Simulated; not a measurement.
# Dielectric response of PbTe (001) films

How well do thin rocksalt PbTe (001) films screen a perpendicular field?

Main program and level: unnamed code; plane-wave DFT, PBEsol, built-in PAW.

This is a report of a sequence of runs, with most program output left out.

## (1) Starting point

The cell holds 6 atoms: 3 Pb and 3 Te. Cell: a = 4.568 Å, b = 4.568 Å, c = 24.460 Å, α = 90.0°, β = 90.0°, γ = 90.0°. It derives from PbTe (rocksalt PbTe). Vacuum lies along c.

## (2) Relaxing the film, 6 atoms, units 3

The structure is relaxed first, because levels and dipoles at a surface follow the positions of the outer atoms.

input.yaml

```yaml
crystal:
  lattice:
    - [4.56790981, 0.0, 0.0]
    - [0.0, 4.56790981, 0.0]
    - [0.0, 0.0, 24.46]
  atoms:
    - { symbol: Pb, position: [0.5, 0.5, 0.3679476697] }
    - { symbol: Te, position: [0.0, 0.0, 0.3679476697] }
    - { symbol: Pb, position: [0.0, 0.0, 0.5] }
    - { symbol: Te, position: [0.5, 0.5, 0.5] }
    - { symbol: Pb, position: [0.5, 0.5, 0.6320523303] }
    - { symbol: Te, position: [0.0, 0.0, 0.6320523303] }
kpoints:
  mp_grid: { grid: [8, 8, 1] }
hamiltonian:
  xc: pbesol
scf:
  occupations: { method: fermi_dirac, width: 0.03 }
  convergence: { dr2_threshold: 1.0e-09 }
efield:
  axis: 3
  dipole_correction: true
  ramp_position: 0.97
  ramp_width: 0.06
relax:
  f_tol: 0.003
  max_steps: 100
output:
  write_potential: true
  write_density: true
  volumetric_format: npy
```

On the command line:

```console
$ dft run input.yaml --threads 4 --pin off --max-ram 12288MiB --backend cpu --events-out ev --progress --plain --runs-dir out
```

Wall time 35 s (4 threads of Arm Neoverse V1, shared host); peak memory 1.1 GiB; 2.3 min of CPU time.

Relaxation path:

| step | energy less that of the first step (eV) | largest force component (eV/Å) |
| --- | --- | --- |
| 1 | 0.0000 | 0.4171 |
| 2 | -0.0644 | 0.1519 |
| 3 | -0.0733 | 0.0231 |
| 4 | -0.0734 | 0.0010 |

Forces are held to the 8 operations that the run works with; a distortion that breaks them can't arise in this run.

The atoms that moved most (Å):

| atom | dx | dy | dz | length |
| --- | --- | --- | --- | --- |
| Pb5 | 0.000 | 0.000 | -0.153 | 0.153 |
| Pb1 | 0.000 | 0.000 | 0.153 | 0.153 |
| Te2 | 0.000 | 0.000 | 0.046 | 0.046 |
| Te6 | 0.000 | 0.000 | -0.046 | 0.046 |

The relaxed structure:

```xyz
6
Lattice="4.5679 0.0000 0.0000 0.0000 4.5679 0.0000 0.0000 0.0000 24.4600" Properties=species:S:1:pos:R:3
Pb    2.2840    2.2840    9.1528
Te    0.0000    0.0000    9.0460
Pb    0.0000    0.0000   12.2300
Te    2.2840    2.2840   12.2300
Pb    2.2840    2.2840   15.3072
Te    0.0000    0.0000   15.4140
```

Numbers from this step:

```yaml
dipole_along_the_normal: 8.92e-6 e·Å
```

Running mean over 3.23 Å of the planar mean; the ramp of the sawtooth is left out. The electron's electrostatic potential energy less the Fermi level by z:

| z (Å) | electron's electrostatic potential energy less the Fermi level (eV) |
| --- | --- |
| 3.0 | 4.17 |
| 3.5 | 4.17 |
| 4.0 | 4.17 |
| 4.5 | 4.17 |
| 5.0 | 4.17 |
| 5.5 | 4.14 |
| 6.0 | 4.04 |
| 6.5 | 3.67 |
| 7.0 | 2.49 |
| 7.5 | 0.936 |
| 8.0 | -0.729 |
| 8.5 | -1.94 |
| 9.0 | -2.29 |
| 9.5 | -2.43 |
| 10.0 | -2.69 |
| 10.5 | -2.84 |
| 11.0 | -2.88 |
| 11.5 | -2.73 |
| 12.0 | -2.59 |
| 12.5 | -2.59 |
| 13.0 | -2.75 |
| 13.5 | -2.88 |
| 14.0 | -2.84 |
| 14.5 | -2.66 |
| 15.0 | -2.42 |
| 15.5 | -2.28 |
| 16.0 | -1.89 |
| 16.5 | -0.592 |
| 17.0 | 1.06 |
| 17.5 | 2.61 |
| 18.0 | 3.72 |
| 18.5 | 4.06 |
| 19.0 | 4.14 |
| 19.5 | 4.17 |
| 20.0 | 4.17 |
| 20.5 | 4.17 |
| 21.0 | 4.17 |

The relaxation took 4 steps and lowered the energy by 0.073 eV; the largest force on the free atoms ends at 9.7e-4 eV/Å.

The gap is 0.81 eV.

## (3) Single point on the relaxed film, 6 atoms, units 3

The film was relaxed beforehand; a single point on the relaxed positions gives its levels and potential.

input.yaml, the sections that differ from step 2:

```yaml
crystal:
  lattice:
    - [4.56790981, 0.0, 0.0]
    - [0.0, 4.56790981, 0.0]
    - [0.0, 0.0, 24.46]
  atoms:
    - { symbol: Pb, position: [0.5, 0.5, 0.3741966163] }
    - { symbol: Te, position: [0.0, 0.0, 0.3698297649] }
    - { symbol: Pb, position: [0.0, 0.0, 0.4999999717] }
    - { symbol: Te, position: [0.5, 0.5, 0.500000019] }
    - { symbol: Pb, position: [0.5, 0.5, 0.6258033805] }
    - { symbol: Te, position: [0.0, 0.0, 0.6301702476] }
output:
  eigenvalues: true
  write_potential: true
  write_density: true
  volumetric_format: npy
# kpoints, hamiltonian, scf, efield: as in step 2
# relax: removed
```

The job ended after 13 s (4 threads; peak memory 1.2 GiB).

Numbers from this step:

```yaml
dipole_along_the_normal: -2.13e-6 e·Å
```

Running mean over 3.23 Å of the planar mean; the ramp of the sawtooth is left out. Table of electron's electrostatic potential energy less the Fermi level by z:

(Unchanged from step 2.)

The gap is 0.81 eV.

## (4) Atoms held, 6 atoms, units 3, field 0.1 V/Å

A sawtooth potential applies the field, turning back in the middle of the vacuum. With the dipole correction the typed value is the field outside the slab. The induced dipole is small, so the SCF threshold is tight.

input.yaml: that of step 3 with these lines changed.

```diff
@@ -18,3 +18,3 @@
   occupations: { method: fermi_dirac, width: 0.03 }
-  convergence: { dr2_threshold: 1.0e-09 }
+  convergence: { dr2_threshold: 1.0e-10 }
 efield:
@@ -22,6 +22,6 @@
   dipole_correction: true
-  ramp_position: 0.97
-  ramp_width: 0.06
+  ramp_position: 0.9605
+  ramp_width: 0.079
+  amplitude: 0.1
 output:
-  eigenvalues: true
   write_potential: true
```

Wall time 17 s (4 threads); peak memory 1.1 GiB.

Numbers from this step:

- dipole along the normal: 0.1059 e·Å

The dipole is 0.106 e·Å, and the gap on the mesh 0.805 eV.

## (5) Atoms held, 6 atoms, units 3, field -0.1 V/Å

input.yaml: that of step 4 with these lines changed.

```diff
@@ -24,3 +24,3 @@
   ramp_width: 0.079
-  amplitude: 0.1
+  amplitude: -0.1
 output:
```

Elapsed: 17 s, on 4 threads; peak memory 1.1 GiB.

The dipole is -0.106 e·Å, and the gap on the mesh 0.805 eV.

## (6) Response with the atoms held, 6 atoms, units 3

This step: plane-wave DFT, PBEsol, built-in PAW; response to a field along the normal, atoms held.

The two fields give this film's response with the atoms held: the electronic part.

This step gave:

- equivalent conductor thickness p/(ε₀AE): 9.185 Å
- distance between the outer atoms: 6.368 Å
- thickness: 9.69 Å

Local field over the applied field, running mean. From the potentials at -0.1 and 0.1 V/Å; running mean over 3.23 Å, taken twice. The local field over applied field by z:

z (Å), local field over applied field and a bar:
```
      4.5      0.979 ##############################
      5.0      0.954 #############################
      5.5      0.907 ############################
      6.0      0.839 #########################
      6.5      0.748 #######################
      7.0      0.638 ###################
      7.5      0.515 ###############
      8.0      0.391 ###########
      8.5      0.279 ########
      9.0      0.188 #####
      9.5      0.120 ###
     10.0      0.075 #
     10.5      0.049 
     11.0      0.038 
     11.5      0.035 
     12.0      0.035 
     12.5      0.035 
     13.0      0.036 
     13.5      0.039 
     14.0      0.050 
     14.5      0.077 #
     15.0      0.125 ###
     15.5      0.195 #####
     16.0      0.287 ########
     16.5      0.400 ############
     17.0      0.525 ################
     17.5      0.647 ###################
     18.0      0.756 #######################
     18.5      0.845 ##########################
     19.0      0.912 ############################
     19.5      0.956 #############################
     20.0      0.981 ##############################
```

The induced electron density oscillates, so the rows of the table below give means over windows of 1 Å about each position, cut where the curve ends. Its maxima inside the range that stand out by 2 % of the span (Å: e/Å³ per V/Å): 7.9: 0.00369, 9.6: 6.4e-5, 11.4: 5.5e-4, 14.0: 3.2e-4, 15.4: 2.8e-4. Its minima: 9.1: -2.8e-4, 10.5: -3.2e-4, 13.0: -5.5e-4, 14.8: -6.3e-5, 16.6: -0.00369.

Electrons, planar mean, per unit field. The induced electron density by z; means over each step:

z (Å), induced electron density (e/Å³ per V/Å) and a bar from the least value:
```
        5    0.00006 ###############
        6    0.00038 #################
        7    0.00190 #########################
        8    0.00296 ##############################
        9    0.00005 ###############
       10   -0.00014 ##############
       11    0.00012 ################
       12    0.00017 ################
       13   -0.00037 #############
       14    0.00022 ################
       15    0.00010 ################
       16   -0.00148 #######
       17   -0.00296 
       18   -0.00086 ###########
       19   -0.00014 ##############
       20   -0.00002 ###############
```

By hand: between -0.1 and 0.1 V/Å the dipole changes by 0.2118 e·Å, a slope of 1.059 e·Å²/V. A perfect conductor of thickness t has p = ε₀AEt, so t = 180.95 × 1.059 / 20.866 = 9.18 Å (e/ε₀ = 180.95 V·Å, A in Å²).

The induced dipole is that of a conductor 9.18 Å thick.

## (7) Relaxing in the field, 6 atoms, field 0.05 V/Å

This step: plane-wave DFT, PBEsol, built-in PAW.

Now the atoms may follow the field. A weak field makes forces of meV/Å to tens of meV/Å, so the force tolerance is set well below the usual one.

input.yaml: that of step 5 with these lines changed.

```diff
@@ -22,5 +22,8 @@
   dipole_correction: true
-  ramp_position: 0.9605
-  ramp_width: 0.079
-  amplitude: -0.1
+  ramp_position: 0.97
+  ramp_width: 0.06
+  amplitude: 0.05
+relax:
+  f_tol: 0.0006
+  max_steps: 70
 output:
```

It took 31 s on 4 threads; peak memory 1.1 GiB; 2 min of CPU time.

Hardly anything moved in the relaxation; the energy changed by under 0.2 meV an atom.

Numbers from this step:

* dipole along the normal: 0.05557 e·Å

The relaxation took 3 steps and lowered the energy by 6.5e-5 eV; the largest force on the free atoms ends at 3.6e-4 eV/Å.

The dipole is 0.0556 e·Å, and the gap on the mesh 0.806 eV.

## (8) Relaxing in the field, 6 atoms, field -0.05 V/Å

The opposite sign, again from the field-free geometry; the difference of the two cancels what relaxes without a field.

input.yaml: that of step 7 with these lines changed.

```diff
@@ -24,3 +24,3 @@
   ramp_width: 0.06
-  amplitude: 0.05
+  amplitude: -0.05
 relax:
```

Run time: 31 s. Hardware: 4 threads; peak memory 1.1 GiB; 2 min of CPU time.

No atom moved by 0.005 Å in the relaxation.

The relaxation took 3 steps and lowered the energy by 6.5e-5 eV; the largest force on the free atoms ends at 3.6e-4 eV/Å.

The dipole is -0.0556 e·Å, and the gap on the mesh 0.806 eV.

## (9) Response with the atoms relaxed, 6 atoms, units 3

This step: plane-wave DFT, PBEsol, built-in PAW; response to a field along the normal, atoms relaxed.

The two relaxed runs give the static response.

This step gave:

| Quantity | Value |
| --- | --- |
| equivalent conductor thickness p/(ε₀AE) | 9.638 Å |

Local field over the applied field, running mean. From the potentials at -0.05 and 0.05 V/Å; running mean over 3.23 Å, taken twice. The local field over applied field by z:

z (Å), local field over applied field and a bar from the least value:
```
      4.5      0.975 ##############################
      5.0      0.940 #############################
      5.5      0.916 ############################
      6.0      0.853 ##########################
      6.5      0.736 #######################
      7.0      0.613 ###################
      7.5      0.484 ###############
      8.0      0.367 ###########
      8.5      0.241 ########
      9.0      0.085 ###
      9.5      0.053 ##
     10.0      0.030 #
     10.5      0.009 #
     11.0      0.002 
     11.5     -0.011 
     12.0      0.046 ##
     12.5      0.041 ##
     13.0     -0.012 
     13.5      0.003 
     14.0      0.010 #
     14.5      0.032 #
     15.0      0.053 ##
     15.5      0.093 ###
     16.0      0.254 ########
     16.5      0.375 ############
     17.0      0.494 ###############
     17.5      0.623 ###################
     18.0      0.745 #######################
     18.5      0.861 ##########################
     19.0      0.918 ############################
     19.5      0.943 #############################
     20.0      0.977 ##############################
```

The induced dipole is that of a conductor 9.64 Å thick.

## (10) Relaxation, 10 atoms, units 5

This step: plane-wave DFT, PBEsol, built-in PAW.

System of this step: PbTe (001), 5 units. The cell holds 10 atoms: 5 Pb and 5 Te. Cell: a = 4.568 Å, b = 4.568 Å, c = 30.920 Å, α = 90.0°, β = 90.0°, γ = 90.0°. It derives from PbTe (rocksalt PbTe). Vacuum lies along c.

The next thickness, treated alike, so that differences show the interior and the faces cancel.

input.yaml

```yaml
crystal:
  lattice:
    - [4.56790981, 0.0, 0.0]
    - [0.0, 4.56790981, 0.0]
    - [0.0, 0.0, 30.92]
  atoms:
    - { symbol: Pb, position: [0.5, 0.5, 0.2910737387] }
    - { symbol: Te, position: [0.0, 0.0, 0.2910737387] }
    - { symbol: Pb, position: [0.0, 0.0, 0.3955368693] }
    - { symbol: Te, position: [0.5, 0.5, 0.3955368693] }
    - { symbol: Pb, position: [0.5, 0.5, 0.5] }
    - { symbol: Te, position: [0.0, 0.0, 0.5] }
    - { symbol: Pb, position: [0.0, 0.0, 0.6044631307] }
    - { symbol: Te, position: [0.5, 0.5, 0.6044631307] }
    - { symbol: Pb, position: [0.5, 0.5, 0.7089262613] }
    - { symbol: Te, position: [0.0, 0.0, 0.7089262613] }
kpoints:
  mp_grid: { grid: [8, 8, 1] }
hamiltonian:
  xc: pbesol
scf:
  occupations: { method: fermi_dirac, width: 0.03 }
  convergence: { dr2_threshold: 1.0e-09 }
efield:
  axis: 3
  dipole_correction: true
  ramp_position: 0.97
  ramp_width: 0.06
relax:
  f_tol: 0.003
  max_steps: 100
output:
  write_potential: true
  write_density: true
  volumetric_format: npy
```

The job ended after 97 s (4 threads; peak memory 1.7 GiB).

Step by step:

| step | energy less that of the first step (eV) | largest force component (eV/Å) |
| --- | --- | --- |
| 1 | 0.0000 | 0.4677 |
| 2 | -0.1251 | 0.1028 |
| 3 | -0.1281 | 0.0252 |
| 4 | -0.1283 | 0.0011 |

Forces are held to the 8 operations that the run works with; a distortion that breaks them can't arise in this run.

The atoms that moved most (Å):

| atom | dx | dy | dz | length |
| --- | --- | --- | --- | --- |
| Pb9 | 0.000 | 0.000 | -0.194 | 0.194 |
| Pb1 | 0.000 | 0.000 | 0.194 | 0.194 |
| Pb3 | 0.000 | 0.000 | -0.083 | 0.083 |
| Pb7 | 0.000 | 0.000 | 0.083 | 0.083 |
| Te2 | 0.000 | 0.000 | 0.029 | 0.029 |
| Te10 | 0.000 | 0.000 | -0.029 | 0.029 |
| Te4 | 0.000 | 0.000 | 0.010 | 0.010 |
| Te8 | 0.000 | 0.000 | -0.010 | 0.010 |

The relaxation took 4 steps and lowered the energy by 0.13 eV; the largest force on the free atoms ends at 0.0011 eV/Å.

The gap is 0.80 eV.

## (11) Single point on the relaxed film, 10 atoms, units 5

input.yaml, the sections that differ from step 10:

```yaml
crystal:
  lattice:
    - [4.56790981, 0.0, 0.0]
    - [0.0, 4.56790981, 0.0]
    - [0.0, 0.0, 30.92]
  atoms:
    - { symbol: Pb, position: [0.5, 0.5, 0.2973498955] }
    - { symbol: Te, position: [0.0, 0.0, 0.2919975685] }
    - { symbol: Pb, position: [0.0, 0.0, 0.3928591104] }
    - { symbol: Te, position: [0.5, 0.5, 0.3958572621] }
    - { symbol: Pb, position: [0.5, 0.5, 0.5000000084] }
    - { symbol: Te, position: [0.0, 0.0, 0.4999999956] }
    - { symbol: Pb, position: [0.0, 0.0, 0.6071408605] }
    - { symbol: Te, position: [0.5, 0.5, 0.6041427516] }
    - { symbol: Pb, position: [0.5, 0.5, 0.7026501044] }
    - { symbol: Te, position: [0.0, 0.0, 0.708002443] }
output:
  eigenvalues: true
  write_potential: true
  write_density: true
  volumetric_format: npy
  elf: true
# kpoints, hamiltonian, scf, efield: as in step 10
# relax: removed
```

Wall time 36 s (4 threads); peak memory 1.9 GiB; 2.4 min of CPU time.

The gap is 0.80 eV.

## (12) Single point, 10 atoms, units 5, field 0.1 V/Å

input.yaml: that of step 11 with these lines changed.

```diff
@@ -22,3 +22,3 @@
   occupations: { method: fermi_dirac, width: 0.03 }
-  convergence: { dr2_threshold: 1.0e-09 }
+  convergence: { dr2_threshold: 1.0e-10 }
 efield:
@@ -26,6 +26,6 @@
   dipole_correction: true
-  ramp_position: 0.97
-  ramp_width: 0.06
+  ramp_position: 0.9693
+  ramp_width: 0.0614
+  amplitude: 0.1
 output:
-  eigenvalues: true
   write_potential: true
@@ -33,2 +33 @@
   volumetric_format: npy
-  elf: true
```

It took 45 s on 4 threads; peak memory 1.9 GiB.

The dipole is 0.177 e·Å, and the gap on the mesh 0.796 eV.

## (13) Single point, 10 atoms, units 5, field -0.1 V/Å

input.yaml: that of step 12 with these lines changed.

```diff
@@ -28,3 +28,3 @@
   ramp_width: 0.0614
-  amplitude: 0.1
+  amplitude: -0.1
 output:
```

Wall time 45 s (4 threads); peak memory 1.9 GiB; 3 min of CPU time.

The dipole is -0.177 e·Å, and the gap on the mesh 0.796 eV.

## (14) Response with the atoms held, 10 atoms, units 5

This step: plane-wave DFT, PBEsol, built-in PAW; response to a field along the normal, atoms held.

Local field over the applied field, running mean. From the potentials at -0.1 and 0.1 V/Å; running mean over 3.23 Å, taken twice. The local field over applied field by z:

| z (Å) | local field over applied field |
| --- | --- |
| 5 | 0.956 |
| 6 | 0.842 |
| 7 | 0.643 |
| 8 | 0.395 |
| 9 | 0.188 |
| 10 | 0.0696 |
| 11 | 0.0328 |
| 12 | 0.0359 |
| 13 | 0.0429 |
| 14 | 0.0468 |
| 15 | 0.0466 |
| 16 | 0.0466 |
| 17 | 0.0468 |
| 18 | 0.0423 |
| 19 | 0.0354 |
| 20 | 0.0335 |
| 21 | 0.0759 |
| 22 | 0.201 |
| 23 | 0.414 |
| 24 | 0.662 |
| 25 | 0.855 |
| 26 | 0.961 |

The induced dipole is that of a conductor 15.35 Å thick.

## (15) Relaxing in the field, 10 atoms, units 5, field 0.05 V/Å

This step: plane-wave DFT, PBEsol, built-in PAW.

The same pair of relaxations in the field for this thickness.

input.yaml: that of step 13 with these lines changed.

```diff
@@ -26,5 +26,8 @@
   dipole_correction: true
-  ramp_position: 0.9693
-  ramp_width: 0.0614
-  amplitude: -0.1
+  ramp_position: 0.97
+  ramp_width: 0.06
+  amplitude: 0.05
+relax:
+  f_tol: 0.0006
+  max_steps: 70
 output:
```

Elapsed: 82 s, on 4 threads; peak memory 1.7 GiB.

Hardly anything moved in the relaxation; the energy changed by under 0.2 meV an atom.

The relaxation took 3 steps and lowered the energy by 7.7e-5 eV; the largest force on the free atoms ends at 5.4e-4 eV/Å.

The dipole is 0.0915 e·Å, and the gap on the mesh 0.799 eV.

## (16) Field on, atoms free, 10 atoms, units 5, field -0.05 V/Å

input.yaml: that of step 15 with these lines changed.

```diff
@@ -28,3 +28,3 @@
   ramp_width: 0.06
-  amplitude: 0.05
+  amplitude: -0.05
 relax:
```

Run time: 82 s. Hardware: 4 threads; peak memory 1.7 GiB; 5.4 min of CPU time.

No atom moved by 0.005 Å in the relaxation.

The relaxation took 3 steps and lowered the energy by 7.7e-5 eV; the largest force on the free atoms ends at 5.4e-4 eV/Å.

The dipole is -0.0915 e·Å, and the gap on the mesh 0.799 eV.

## (17) Response with the atoms relaxed, 10 atoms, units 5

This step: plane-wave DFT, PBEsol, built-in PAW; response to a field along the normal, atoms relaxed.

Local field over the applied field, running mean. From the potentials at -0.05 and 0.05 V/Å; running mean over 3.23 Å, taken twice. The local field over applied field by z:

| z (Å) | local field over applied field |
| --- | --- |
| 5 | 0.945 |
| 6 | 0.851 |
| 7 | 0.632 |
| 8 | 0.386 |
| 9 | 0.134 |
| 10 | 0.0328 |
| 11 | -0.00347 |
| 12 | 0.0200 |
| 13 | 0.0103 |
| 14 | 0.0145 |
| 15 | 0.00262 |
| 16 | 0.00826 |
| 17 | 0.0149 |
| 18 | 0.0105 |
| 19 | 0.0126 |
| 20 | -0.00184 |
| 21 | 0.0396 |
| 22 | 0.151 |
| 23 | 0.403 |
| 24 | 0.651 |
| 25 | 0.865 |
| 26 | 0.951 |

The induced dipole is that of a conductor 15.88 Å thick.

(Continued in part 2 of 2.)

[Logs are printed without paths, hosts, clocks, repeated set-up lines and the standing remarks that a program may print on its own settings, such as how far it seeks lower states.]

[Hosts, paths, dates, database ids (printed as entryN), source tags and the programs' standing remarks are cut or masked in the printed files.]

[Maps of the electrostatic potential energy from the program leave out the sawtooth potential of an applied field or a dipole correction, so their vacuum need not be flat; planar profiles and work functions include it.]
